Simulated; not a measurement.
# Cs on Al(110): change of the work function, part 2 of 6

Wanted: Δφ(θ) for Cs/Al(110), starting from the longbridge site.

Plane-wave DFT, PBEsol, built-in PAW (the session's first sound run).

So far, work function, upper face (eV): step 2 (the clean slab) 4.05.

**3. The covered slab, k-mesh 3×4×1, coverage 0.111 ML**

System of this step: Cs/Al(110). The cell holds 46 atoms: 45 Al and 1 Cs. Cell: a = 12.150 Å, b = 8.591 Å, c = 26.835 Å, α = 90.0°, β = 90.0°, γ = 90.0°. Vacuum lies along c.

The clean slab as it ended is repeated in the plane and the adsorbate is set on one face; the cell's size fixes the coverage, and the k-mesh shrinks with it to keep the sampling density about even. Adsorbate and upper layers relax, since the dipole depends on the height.

input.yaml reads:

```yaml
crystal:
  lattice:
    - [12.15, 0.0, 0.0]
    - [0.0, 8.5913473914, 0.0]
    - [0.0, 0.0, 26.8353118598]
  atoms:
    - { symbol: Al, position: [0.0, 0.0, 0.3353789979] }
    - { symbol: Al, position: [0.1666666667, 0.1666666667, 0.3887374697] }
    - { symbol: Al, position: [0.0, 0.0, 0.4401613802] }
    - { symbol: Al, position: [0.1666666667, 0.1666666667, 0.4948467812] }
    - { symbol: Al, position: [0.0, 0.0, 0.5433690735] }
    - { symbol: Al, position: [0.0, 0.3333333333, 0.3353789979] }
    - { symbol: Al, position: [0.1666666667, 0.5, 0.3887374697] }
    - { symbol: Al, position: [0.0, 0.3333333333, 0.4401613802] }
    - { symbol: Al, position: [0.1666666667, 0.5, 0.4948467812] }
    - { symbol: Al, position: [0.0, 0.3333333333, 0.5433690735] }
    - { symbol: Al, position: [0.0, 0.6666666667, 0.3353789979] }
    - { symbol: Al, position: [0.1666666667, 0.8333333333, 0.3887374697] }
    - { symbol: Al, position: [0.0, 0.6666666667, 0.4401613802] }
    - { symbol: Al, position: [0.1666666667, 0.8333333333, 0.4948467812] }
    - { symbol: Al, position: [0.0, 0.6666666667, 0.5433690735] }
    - { symbol: Al, position: [0.3333333333, 0.0, 0.3353789979] }
    - { symbol: Al, position: [0.5, 0.1666666667, 0.3887374697] }
    - { symbol: Al, position: [0.3333333333, 0.0, 0.4401613802] }
    - { symbol: Al, position: [0.5, 0.1666666667, 0.4948467812] }
    - { symbol: Al, position: [0.3333333333, 0.0, 0.5433690735] }
    - { symbol: Al, position: [0.3333333333, 0.3333333333, 0.3353789979] }
    - { symbol: Al, position: [0.5, 0.5, 0.3887374697] }
    - { symbol: Al, position: [0.3333333333, 0.3333333333, 0.4401613802] }
    - { symbol: Al, position: [0.5, 0.5, 0.4948467812] }
    - { symbol: Al, position: [0.3333333333, 0.3333333333, 0.5433690735] }
    - { symbol: Al, position: [0.3333333333, 0.6666666667, 0.3353789979] }
    - { symbol: Al, position: [0.5, 0.8333333333, 0.3887374697] }
    - { symbol: Al, position: [0.3333333333, 0.6666666667, 0.4401613802] }
    - { symbol: Al, position: [0.5, 0.8333333333, 0.4948467812] }
    - { symbol: Al, position: [0.3333333333, 0.6666666667, 0.5433690735] }
    - { symbol: Al, position: [0.6666666667, 0.0, 0.3353789979] }
    - { symbol: Al, position: [0.8333333333, 0.1666666667, 0.3887374697] }
    - { symbol: Al, position: [0.6666666667, 0.0, 0.4401613802] }
    - { symbol: Al, position: [0.8333333333, 0.1666666667, 0.4948467812] }
    - { symbol: Al, position: [0.6666666667, 0.0, 0.5433690735] }
    - { symbol: Al, position: [0.6666666667, 0.3333333333, 0.3353789979] }
    - { symbol: Al, position: [0.8333333333, 0.5, 0.3887374697] }
    - { symbol: Al, position: [0.6666666667, 0.3333333333, 0.4401613802] }
    - { symbol: Al, position: [0.8333333333, 0.5, 0.4948467812] }
    - { symbol: Al, position: [0.6666666667, 0.3333333333, 0.5433690735] }
    - { symbol: Al, position: [0.6666666667, 0.6666666667, 0.3353789979] }
    - { symbol: Al, position: [0.8333333333, 0.8333333333, 0.3887374697] }
    - { symbol: Al, position: [0.6666666667, 0.6666666667, 0.4401613802] }
    - { symbol: Al, position: [0.8333333333, 0.8333333333, 0.4948467812] }
    - { symbol: Al, position: [0.6666666667, 0.6666666667, 0.5433690735] }
    - { symbol: Cs, position: [0.1666666667, 0.0, 0.6646210021] }
kpoints:
  mp_grid: { grid: [3, 4, 1] }
hamiltonian:
  xc: pbesol
scf:
  occupations: { method: fermi_dirac, width: 0.1 }
  convergence: { dr2_threshold: 1.0e-08 }
efield:
  axis: 3
  dipole_correction: true
  ramp_position: 0.97
  ramp_width: 0.06
relax:
  f_tol: 0.02
  max_steps: 60
  constraints:
    - { sites: [0, 1, 5, 6, 10, 11, 15, 16, 20, 21, 25, 26, 30, 31, 35, 36, 40, 41] }
output:
  bader: true
  write_potential: true
  write_density: true
  volumetric_format: npy
```

Started as:

```bash
> dft run input.yaml --threads 4 --pin off --max-ram 6144MiB --backend cpu --events-out ev --progress --plain --runs-dir out
```

Numbers of over 12 decimals in the logs are rounded to 6 here.

Output:

```text
[...]
Crystal: 46 atoms, lattice volume = 2801.201 Å³
Basis set: ecut = 420 eV, 54713 PW (Γ), exchange–correlation on 180×120×360 points (8 copies of the dense FFT grid, shifted against one another)
Bands: 118, of which v1, the nominal top of the filled ones, is band 72 counted from 1 (71 counted from 0)
Symmetry: 4 space group operations
[...]
k-points: 6 of 12
[...]
SCF iter   1: F=—  HF=-29177.034471 eV  |F-HF|=—  |Δ(HF+E_count)|=         —  Δρ=1.38e-3  dr2=6.01e-1  ethr=1.77e-3  p=1.325 e·Å  D=8.56e-2 V/Å  ΔV_dip=-2.30 eV  dr2_dipole=1.07e-1  V_vac-E_F(+/−)=1.74/4.04 eV  ⟨swp⟩=18.7  Hψ=6939  notcnv=0  defer=6
[...]
SCF iter   8: F=-29177.004238 eV  HF=-29177.004238 eV  |F-HF|=7.72e-9  |Δ(HF+E_count)|=   6.95e-8  Δρ=1.78e-7  dr2=2.11e-9  ethr=6.94e-12  p=1.216 e·Å  D=7.86e-2 V/Å  ΔV_dip=-2.11 eV  dr2_dipole=5.17e-12  V_vac-E_F(+/−)=1.92/4.02 eV  ⟨swp⟩=11.0  Hψ=5027  notcnv=0
SCF 1 converged in 8 iterations: F = -29177.004238 eV  dr2 = 2.11e-9
[...]
relax step   1: F+E_penalty+E_count = -29177.00423783 eV  Δ(F+E_penalty+E_count) = +0.000e0 eV  max|allowed force component| = 4.943e-1 eV/Å  Δτ_max = 0.0000 Å  (8 SCF iters, accepted)
[...]
SCF iter   8: F=-29177.082195 eV  HF=-29177.082195 eV  |F-HF|=2.58e-9  |Δ(HF+E_count)|=   3.18e-8  Δρ=8.48e-8  dr2=6.85e-10  ethr=6.94e-12  p=1.160 e·Å  D=7.49e-2 V/Å  ΔV_dip=-2.01 eV  dr2_dipole=9.75e-13  V_vac-E_F(+/−)=2.02/4.03 eV  ⟨swp⟩=10.3  Hψ=4573  notcnv=0
SCF 2 converged in 8 iterations: F = -29177.082195 eV  dr2 = 6.85e-10
[...]
relax step   2: F+E_penalty+E_count = -29177.08219466 eV  Δ(F+E_penalty+E_count) = -7.796e-2 eV  max|allowed force component| = 4.480e-1 eV/Å  Δτ_max = 0.1749 Å  (8 SCF iters, accepted)
SCF iter   1: F=—  HF=-29177.156187 eV  |F-HF|=—  |Δ(HF+E_count)|=         —  Δρ=4.97e-4  dr2=3.72e-2  ethr=5.28e-4  p=1.160 e·Å  D=7.49e-2 V/Å  ΔV_dip=-2.01 eV  dr2_dipole=1.01e-2  V_vac-E_F(+/−)=2.02/4.03 eV  ⟨swp⟩=5.8  Hψ=2120  notcnv=0  defer=5
[...]
SCF iter   8: F=-29177.155987 eV  HF=-29177.155987 eV  |F-HF|=2.07e-9  |Δ(HF+E_count)|=   3.63e-8  Δρ=9.33e-8  dr2=5.53e-10  ethr=6.94e-12  p=1.045 e·Å  D=6.75e-2 V/Å  ΔV_dip=-1.81 eV  dr2_dipole=2.60e-13  V_vac-E_F(+/−)=2.22/4.03 eV  ⟨swp⟩=9.3  Hψ=4445  notcnv=0
SCF 3 converged in 8 iterations: F = -29177.155987 eV  dr2 = 5.53e-10
relax step   3: F+E_penalty+E_count = -29177.15598720 eV  Δ(F+E_penalty+E_count) = -7.379e-2 eV  max|allowed force component| = 2.294e-1 eV/Å  Δτ_max = 0.1954 Å  (8 SCF iters, accepted)
[...]
relax step   4: F+E_penalty+E_count = -29177.18974990 eV  Δ(F+E_penalty+E_count) = -3.376e-2 eV  max|allowed force component| = 5.372e-2 eV/Å  Δτ_max = 0.1950 Å  (7 SCF iters, accepted)
SCF iter   1: F=—  HF=-29177.192959 eV  |F-HF|=—  |Δ(HF+E_count)|=         —  Δρ=2.91e-4  dr2=8.83e-3  ethr=3.59e-5  p=0.941 e·Å  D=6.08e-2 V/Å  ΔV_dip=-1.63 eV  dr2_dipole=3.54e-4  V_vac-E_F(+/−)=2.40/4.03 eV  ⟨swp⟩=3.5  Hψ=1755  notcnv=0  defer=11
[...]
SCF iter   6: F=-29177.192781 eV  HF=-29177.192780 eV  |F-HF|=3.42e-8  |Δ(HF+E_count)|=   1.41e-7  Δρ=3.50e-7  dr2=6.89e-9  ethr=6.94e-12  p=0.918 e·Å  D=5.93e-2 V/Å  ΔV_dip=-1.59 eV  dr2_dipole=5.66e-11  V_vac-E_F(+/−)=2.44/4.03 eV  ⟨swp⟩=10.5  Hψ=5738  notcnv=0
SCF 5 converged in 6 iterations: F = -29177.192781 eV  dr2 = 6.89e-9
relax step   5: F+E_penalty+E_count = -29177.19278053 eV  Δ(F+E_penalty+E_count) = -3.031e-3 eV  max|allowed force component| = 1.999e-2 eV/Å  Δτ_max = 0.0494 Å  (6 SCF iters, accepted)
NSCF: frozen V_eff on 6 k-points
[...]
SCF converged after 6 iterations
Free energy (F): -29177.192781 eV
[...]
Internal energy: -29176.569765 eV  (E = F + TS)
E sigma→0 (E₀):  -29176.881273 eV
Entropy (-TS):   -0.623016 eV (-13.544 meV/atom)
Fermi energy:    -0.073045 eV
Dipole field:    D = 0.059285 V/Å  (p = 0.917754 e·Å, saw-weighted, corrected)
Work function:   Φ+ = 2.4389 eV   Φ− = 4.0298 eV
[...]
--- Forces (eV/Å), atoms counted from 1 ---
  atom   1  Al    -0.00165838     0.00000000     0.19902817
  atom   2  Al     0.00000000     0.02103499    -0.22562454
  atom   3  Al    -0.00945521     0.00000000     0.01176464
  atom   4  Al     0.00000000     0.00915667    -0.00899817
  atom   5  Al     0.00650876     0.00000000     0.01999415
  atom   6  Al     0.00391896     0.00353432     0.26055465
  atom   7  Al     0.00000000     0.00000000    -0.22672532
  atom   8  Al     0.00087132     0.00000209     0.00167004
  atom   9  Al     0.00000000     0.00000000     0.00839472
  atom  10  Al    -0.00344950     0.01406765    -0.00431156
  atom  11  Al     0.00391896    -0.00353432     0.26055465
  atom  12  Al     0.00000000    -0.02103499    -0.22562454
  atom  13  Al     0.00087132    -0.00000209     0.00167004
  atom  14  Al     0.00000000    -0.00915667    -0.00899817
  atom  15  Al    -0.00344950    -0.01406765    -0.00431156
  atom  16  Al     0.00165838     0.00000000     0.19902817
  atom  17  Al    -0.00839259     0.02025250    -0.27308636
  atom  18  Al     0.00945521     0.00000000     0.01176464
  atom  19  Al    -0.01648783    -0.01827110    -0.00455168
  atom  20  Al    -0.00650876     0.00000000     0.01999415
  atom  21  Al    -0.00391896     0.00353432     0.26055465
  atom  22  Al    -0.05334156     0.00000000    -0.22330379
  atom  23  Al    -0.00087132     0.00000209     0.00167004
  atom  24  Al    -0.00587730     0.00000000    -0.00101002
  atom  25  Al     0.00344950     0.01406765    -0.00431156
  atom  26  Al    -0.00391896    -0.00353432     0.26055465
  atom  27  Al    -0.00839259    -0.02025250    -0.27308636
  atom  28  Al    -0.00087132    -0.00000209     0.00167004
  atom  29  Al    -0.01648783     0.01827110    -0.00455168
  atom  30  Al     0.00344950    -0.01406765    -0.00431156
  atom  31  Al     0.00000000     0.00000000     0.25371555
  atom  32  Al     0.00839259     0.02025250    -0.27308636
  atom  33  Al     0.00000000     0.00000000    -0.00557424
  atom  34  Al     0.01648783    -0.01827110    -0.00455168
  atom  35  Al     0.00000000     0.00000000     0.00222885
  atom  36  Al     0.00000000    -0.01910899     0.26296216
  atom  37  Al     0.05334156     0.00000000    -0.22330379
  atom  38  Al     0.00000000     0.00008078    -0.00930696
  atom  39  Al     0.00587730     0.00000000    -0.00101002
  atom  40  Al     0.00000000    -0.01314265     0.00586717
  atom  41  Al     0.00000000     0.01910899     0.26296216
  atom  42  Al     0.00839259    -0.02025250    -0.27308636
  atom  43  Al     0.00000000    -0.00008078    -0.00930696
  atom  44  Al     0.01648783     0.01827110    -0.00455168
  atom  45  Al     0.00000000     0.01314265     0.00586717
  atom  46  Cs     0.00000000     0.00000000    -0.01585551
  max |Σ_I F_I| component: 3.00e-5 eV/Å
--- Band table (eV; the first three rows and the last of 6) ---
  k-point 0: bands = [... 68 lower, -0.5318, -0.5163, -0.4991, -0.4957, -0.0863, -0.0446, -0.0443, -0.0383, ... 42 higher]
  k-point 1: bands = [... 68 lower, -0.3625, -0.0591, -0.0530, -0.0378, 0.0953, 0.2529, 0.3216, 0.3279, ... 42 higher]
  k-point 2: bands = [... 68 lower, -0.4841, -0.4646, -0.4420, -0.4177, -0.3072, -0.2858, 0.4432, 0.6711, ... 42 higher]
  k-point 5: bands = [... 68 lower, -0.4227, 0.0501, 0.2557, 0.3081, 0.4583, 0.4697, 0.4749, 0.5116, ... 42 higher]
--- Relaxed structure (5 steps of the walk, 5 accepted, 0 SCFs on fresh bases) ---
  F+E_penalty+E_count = -29177.19278053 eV   max|allowed force component| = 1.999e-2 eV/Å
  atoms:
    - { symbol: Al, position: [1.666665959832375e-11, 0.0, 0.335379] }
    - { symbol: Al, position: [0.166667, 0.166667, 0.388737] }
    - { symbol: Al, position: [-2.8973223943261323e-5, 0.0, 0.438545] }
    - { symbol: Al, position: [0.166667, 0.165106, 0.494313] }
    - { symbol: Al, position: [-0.00873292, 0.0, 0.539021] }
    - { symbol: Al, position: [1.666665959832375e-11, 0.3333333333, 0.335379] }
    - { symbol: Al, position: [0.166667, 0.5, 0.388737] }
    - { symbol: Al, position: [0.000551947, 0.333488, 0.439919] }
    - { symbol: Al, position: [0.166667, 0.5, 0.493886] }
    - { symbol: Al, position: [0.000556308, 0.332550, 0.542877] }
    - { symbol: Al, position: [1.666665959832375e-11, 0.6666666667, 0.335379] }
    - { symbol: Al, position: [0.166667, 0.8333333333, 0.388737] }
    - { symbol: Al, position: [0.000551947, 0.666512, 0.439919] }
    - { symbol: Al, position: [0.166667, 0.834894, 0.494313] }
    - { symbol: Al, position: [0.000556308, 0.667450, 0.542877] }
    - { symbol: Al, position: [0.333333, 0.0, 0.335379] }
    - { symbol: Al, position: [0.500000, 0.166667, 0.388737] }
    - { symbol: Al, position: [0.333362, 0.0, 0.438545] }
    - { symbol: Al, position: [0.502025, 0.169639, 0.492806] }
    - { symbol: Al, position: [0.342066, 0.0, 0.539021] }
    - { symbol: Al, position: [0.333333, 0.3333333333, 0.335379] }
    - { symbol: Al, position: [0.500000, 0.5, 0.388737] }
    - { symbol: Al, position: [0.332781, 0.333488, 0.439919] }
    - { symbol: Al, position: [0.499009, 0.5, 0.494057] }
    - { symbol: Al, position: [0.332777, 0.332550, 0.542877] }
    - { symbol: Al, position: [0.333333, 0.6666666667, 0.335379] }
    - { symbol: Al, position: [0.500000, 0.8333333333, 0.388737] }
    - { symbol: Al, position: [0.332781, 0.666512, 0.439919] }
    - { symbol: Al, position: [0.502025, 0.830361, 0.492806] }
    - { symbol: Al, position: [0.332777, 0.667450, 0.542877] }
    - { symbol: Al, position: [0.666667, 0.0, 0.335379] }
    - { symbol: Al, position: [0.833333, 0.166667, 0.388737] }
    - { symbol: Al, position: [0.666667, 0.0, 0.439368] }
    - { symbol: Al, position: [0.831308, 0.169639, 0.492806] }
    - { symbol: Al, position: [0.666667, 0.0, 0.541764] }
    - { symbol: Al, position: [0.666667, 0.3333333333, 0.335379] }
    - { symbol: Al, position: [0.833333, 0.5, 0.388737] }
    - { symbol: Al, position: [0.666667, 0.334822, 0.439441] }
    - { symbol: Al, position: [0.834324, 0.5, 0.494057] }
    - { symbol: Al, position: [0.666667, 0.334395, 0.542069] }
    - { symbol: Al, position: [0.666667, 0.6666666667, 0.335379] }
    - { symbol: Al, position: [0.833333, 0.8333333333, 0.388737] }
    - { symbol: Al, position: [0.666667, 0.665178, 0.439441] }
    - { symbol: Al, position: [0.831308, 0.830361, 0.492806] }
    - { symbol: Al, position: [0.666667, 0.665605, 0.542069] }
    - { symbol: Cs, position: [0.166667, 0.0, 0.641715] }
--- Bader charges: 46 sites ---
  site symbol  charge [e]  shift [e]
     0     Al      0.0610     0.0002
     1     Al     -0.0345     0.0000
     2     Al     -0.0653     0.0008
     3     Al      0.0230     0.0000
     4     Al     -0.1702     0.0005
     5     Al      0.0562     0.0001
     6     Al     -0.0400     0.0000
     7     Al     -0.0549     0.0003
     8     Al      0.0245     0.0000
     9     Al     -0.0573     0.0002
    10     Al      0.0562     0.0001
    11     Al     -0.0344     0.0000
    12     Al     -0.0549     0.0003
    13     Al      0.0230     0.0000
    14     Al     -0.0573     0.0002
    15     Al      0.0610     0.0002
    16     Al     -0.0397     0.0000
    17     Al     -0.0653     0.0008
    18     Al      0.0332     0.0000
    19     Al     -0.1702     0.0005
    20     Al      0.0562     0.0001
    21     Al     -0.0375     0.0000
    22     Al     -0.0549     0.0003
    23     Al      0.0247     0.0000
    24     Al     -0.0573     0.0002
    25     Al      0.0562     0.0001
    26     Al     -0.0397     0.0000
    27     Al     -0.0549     0.0003
    28     Al      0.0332     0.0000
    29     Al     -0.0573     0.0002
    30     Al      0.0588     0.0002
    31     Al     -0.0397     0.0000
    32     Al     -0.0640     0.0004
    33     Al      0.0332     0.0000
    34     Al     -0.0163     0.0002
    35     Al      0.0606     0.0002
    36     Al     -0.0375     0.0000
    37     Al     -0.0586     0.0003
    38     Al      0.0247     0.0000
    39     Al     -0.0192     0.0002
    40     Al      0.0606     0.0002
    41     Al     -0.0398     0.0000
    42     Al     -0.0586     0.0003
    43     Al      0.0332     0.0000
    44     Al     -0.0192     0.0002
    45     Cs      0.7191     0.0000
  estimated error of the sums over rays = 5.7e-4 e
```

It took 7.8 min on 4 threads of Arm Neoverse V1, shared host; peak memory 5.1 GiB.

The steps of the relaxation:

```csv
step,energy less that of the first step (eV),largest force component (eV/Å)
1,0.0000,0.4943
2,-0.0780,0.4480
3,-0.1517,0.2294
4,-0.1855,0.0537
5,-0.1885,0.0200
```

The run keeps the 4 symmetry operations that it works with, so distortions that break them were not tested.

The atoms that moved most (Å):

```csv
atom,dx,dy,dz,length
Cs46,0.000,0.000,-0.615,0.615
Al5,-0.106,0.000,-0.117,0.158
Al20,0.106,0.000,-0.117,0.158
Al34,-0.025,0.026,-0.055,0.065
Al19,0.025,0.026,-0.055,0.065
Al44,-0.025,-0.026,-0.055,0.065
Al29,0.025,-0.026,-0.055,0.065
Al3,0.000,0.000,-0.043,0.043
```

This step gave:

| Quantity | Value |
| --- | --- |
| energy at zero smearing | -29176.8813 eV |
| work function, upper face | 2.439 eV |
| work function, lower face | 4.030 eV |
| dipole along the normal | 0.9178 e·Å |
| step between the vacuum levels | -1.591 eV |

Running mean over 1.432 Å of the planar mean; the ramp of the sawtooth is left out. Table of electron's electrostatic potential energy less the Fermi level by z:

```csv
z (Å),electron's electrostatic potential energy less the Fermi level (eV)
3.5,4.03
4.0,4.03
4.5,4.03
5.0,4.03
5.5,4.02
6.0,4.00
6.5,3.91
7.0,3.64
7.5,2.74
8.0,0.721
8.5,-1.62
9.0,-3.58
9.5,-4.40
10.0,-4.62
10.5,-4.82
11.0,-4.91
11.5,-4.89
12.0,-4.69
12.5,-4.60
13.0,-4.77
13.5,-5.08
14.0,-5.00
14.5,-4.14
15.0,-1.96
15.5,0.293
16.0,1.91
16.5,2.21
17.0,1.91
17.5,1.77
18.0,1.94
18.5,2.21
19.0,2.38
19.5,2.43
20.0,2.44
20.5,2.44
21.0,2.44
21.5,2.44
22.0,2.44
22.5,2.44
23.0,2.44
23.5,2.44
```

The relaxation took 5 steps and lowered the energy by 0.19 eV; the largest force on the free atoms ends at 0.020 eV/Å.

The covered face has 2.44 eV, -1.61 eV against the clean one; the bare back face has moved by -0.01 eV, a measure of how thin the slab is.

(Part 2 of 6 ends here.)

[Logs are printed without paths, hosts, clocks, repeated set-up lines and the standing remarks that a program may print on its own settings, such as how far it seeks lower states.]

[Hosts, paths, dates, database ids (printed as entryN), source tags and the programs' standing remarks are cut or masked in the printed files.]

[Maps of the electrostatic potential energy from the program leave out the sawtooth potential of an applied field or a dipole correction, so their vacuum need not be flat; planar profiles and work functions include it.]
